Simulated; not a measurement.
# Photoemission of C(111) with F on 50 % of the top atoms and H on the rest, part 3 of 3

Aim: core-level components, unfolded bands and work function of C(111) with F on 50 % of the top atoms and H on the rest.

DFT, PBE, plane-wave PAW, default files, scalar-relativistic.

So far, gap on the k-mesh (eV): step 2 (relaxation) 2.82; step 3 (bands by layer) 2.82.

### Step 4. Core holes

XPS shifts tell sites apart. Each chosen atom gets a core hole in a self-consistent pass of its own.

Input file input.yaml:

```yaml
crystal:
  lattice:
    - [5.044499777, 0.0, 0.0]
    - [2.5222498885, 4.3686649563, 0.0]
    - [0.0, 0.0, 21.0236689229]
  atoms:
    - { symbol: F, position: [-0.0001043954, 0.0002087909, 0.6719238393] }
    - { symbol: F_h, position: [0.4998956046, 0.0002087909, 0.6719238393] }
    - { symbol: H, position: [0.0001866401, 0.4996267199, 0.6582426086] }
    - { symbol: H, position: [0.5001866401, 0.4996267199, 0.6582426086] }
    - { symbol: C_h, position: [-0.0004452662, 0.0008905324, 0.6052029013] }
    - { symbol: C, position: [0.4995547338, 0.0008905324, 0.6052029013] }
    - { symbol: C, position: [0.0002749355, 0.4994501289, 0.6060302683] }
    - { symbol: C_h, position: [0.5002749355, 0.4994501289, 0.6060302683] }
    - { symbol: C_h, position: [0.832654931, 0.334690138, 0.5821644101] }
    - { symbol: C, position: [0.332654931, 0.334690138, 0.5821644101] }
    - { symbol: C, position: [0.8338536768, 0.8322926465, 0.5821750267] }
    - { symbol: C, position: [0.3338536768, 0.8322926465, 0.5821750267] }
    - { symbol: C, position: [0.8335444861, 0.3329110277, 0.5083247967] }
    - { symbol: C, position: [0.3335444861, 0.3329110277, 0.5083247967] }
    - { symbol: C, position: [0.8331350579, 0.8337298842, 0.5082383567] }
    - { symbol: C, position: [0.3331350579, 0.8337298842, 0.5082383567] }
    - { symbol: C_h, position: [0.1665964623, 0.1668070754, 0.4837318983] }
    - { symbol: C, position: [0.6665964623, 0.1668070754, 0.4837318983] }
    - { symbol: C, position: [0.1667372481, 0.6665255037, 0.4838388535] }
    - { symbol: C, position: [0.6667372481, 0.6665255037, 0.4838388535] }
    - { symbol: C, position: [0.1666666665, 0.166666667, 0.410244859] }
    - { symbol: C, position: [0.6666666665, 0.166666667, 0.410244859] }
    - { symbol: C, position: [0.1666666665, 0.666666667, 0.410244859] }
    - { symbol: C, position: [0.6666666665, 0.666666667, 0.410244859] }
    - { symbol: C, position: [0.0, 0.0, 0.385755694] }
    - { symbol: C, position: [0.5, 0.0, 0.385755694] }
    - { symbol: C, position: [0.0, 0.5, 0.385755694] }
    - { symbol: C, position: [0.5, 0.5, 0.385755694] }
    - { symbol: H, position: [0.0, 0.0, 0.332958059] }
    - { symbol: H, position: [0.5, 0.0, 0.332958059] }
    - { symbol: H, position: [0.0, 0.5, 0.332958059] }
    - { symbol: H, position: [0.5, 0.5, 0.332958059] }
kpoints:
  mp_grid: { grid: [6, 6, 1] }
scf:
  occupations: { method: fermi_dirac, width: 0.02 }
  n_extra_bands: 23
hamiltonian:
  xc: pbe
  pseudopotentials: { kind: paw }
output:
  forces: true
  write_potential: true
  volumetric_format: []
  core_levels:
    shells: { F_h: "1s", C_h: "1s" }
    counted_from: conduction_bottom
    add_spin: false
efield:
  axis: 3
  dipole_correction: true
```

Command:

```sh
> dft run input.yaml --threads 4 --pin off --max-ram 11264MiB --backend cpu --events-out ev --progress --plain --runs-dir out
```

Elapsed: 5.2 min, on 4 threads of Arm Neoverse V1, shared host; peak memory 1.4 GiB; 20 min of CPU time.

This step gave:

```
symmetry operations : 1
```

Levels are total-energy differences with one electron taken from the core. The electron stays in the lowest empty state, so these are excitation energies, not binding energies. The hole's nearest image is 5.0 Å away, and the holes carry no spin, so absolute levels are rough.

```
atom     region  shell  level (eV)  shift (eV)  j lines (eV)  doubts
  F2  adsorbate     1s      687.01           -             -       -
  C5    layer 1     1s      288.39       +0.95             -       -
  C8    layer 1     1s      287.25       -0.19             -       -
  C9    layer 2     1s      287.57       +0.13             -       -
 C17     middle     1s      287.44       +0.00             -       -
```

Shifts count from the last listed atom of each element. With the electron kept in the cell, its attraction to the hole differs by site and enters these shifts.

The C 1s lines of the listed atoms alone (other atoms of the cell aren't counted), as Gaussians 0.5 eV wide, no depth weighting. Intensity against C 1s level; read off at these points:

C 1s level (eV), intensity (%) and a bar:
```
   286.30          0 
   286.40          0 
   286.50          0 
   286.60          0 
   286.70          2 
   286.80          5 #
   286.90         12 ####
   287.00         26 ########
   287.10         46 ##############
   287.20         69 #####################
   287.30         89 ###########################
   287.40         99 ##############################
   287.43        100 ##############################
   287.50         96 #############################
   287.60         80 ########################
   287.70         56 #################
   287.80         34 ##########
   287.90         19 ######
   288.00         14 ####
   288.10         18 #####
   288.20         27 ########
   288.30         37 ###########
   288.38         40 ############
   288.40         40 ############
   288.50         35 ###########
   288.60         25 #######
   288.70         14 ####
   288.80          6 ##
   288.90          2 #
   289.00          1 
   289.10          0 
   289.20          0 
   289.30          0
```

### Step 5. Summary of results

```yaml
ionisation_potential: 6.20 eV (upper face; lower face 3.61 eV)
electron_affinity_kohn_sham: 3.38 eV (slab's lowest empty level against the upper vacuum)
c_core_shifts_among_the_listed_atoms_from_the_last_listed_one: -0.19 to +0.95 eV
```

What this shows: The valence top of C(111) with F on 50 % of the top atoms and H on the rest lies 6.20 eV (upper face; lower face 3.61 eV) below the vacuum and the lowest empty level 3.38 eV below the vacuum of the upper face. That empty level sits on the lower face (86 % of its weight), so it is a surface level and no edge of the bulk's conduction band; it lies 0.80 eV below the vacuum of that face. No level with weight over 0.3 between −3.0 and 3.0 eV at the labelled points has over 60 % of its weight in the top region and under 6 % in the middle, the test used here for a surface state; levels near these limits can still be surface states of a thicker slab. The upper face's value lies 2.58 eV above that of the hydrogen-covered lower face; the difference is the dipole step of the groups. Core shifts: C -0.19 to +0.95 eV. Among the sites run, the most bound C 1s level is that of C5 (layer 1), bonded to 3 C and 1 F; the least bound, 1.14 eV shallower, that of C8 (layer 1), bonded to 3 C and 1 H. That is the order that electronegative neighbours give as a rule, though screening of the hole enters too. These are excitation energies with the electron kept in the cell, so its attraction to the hole, which differs by site, enters the order. At 21.2 eV the valence spectrum has its highest listed peaks within 10.8 eV at 3.2 eV (C 2p), 4.3 eV (C 2p), 6.4 eV (C 2p), 7.9 eV (C 2p) and 10.2 eV (C 2p). At 1486.7 eV the valence spectrum has its highest listed peaks within 26.6 eV at 8.1 eV (mixed, F 2s leading), 10.2 eV (C 2s), 14.6 eV (C 2s), 15.7 eV (C 2s) and 24.9 eV (F 2s). The shell named is the one with most of the intensity, cross sections included, not always the one with most states there. The slab's own atoms span 4.6 Å, so bulk bands appear as a few quantum-well levels, and states of the two faces can mix. The affinity uses the Kohn–Sham gap, which is too small, so the true affinity is lower and the true ionisation potential usually higher.

[Logs are printed without paths, hosts, clocks, repeated set-up lines and the standing remarks that a program may print on its own settings, such as how far it seeks lower states.]

[Hosts, paths, dates, database ids (printed as entryN), source tags and the programs' standing remarks are cut or masked in the printed files.]

[Maps of the electrostatic potential energy from the program leave out the sawtooth potential of an applied field or a dipole correction, so their vacuum need not be flat; work functions include it.]
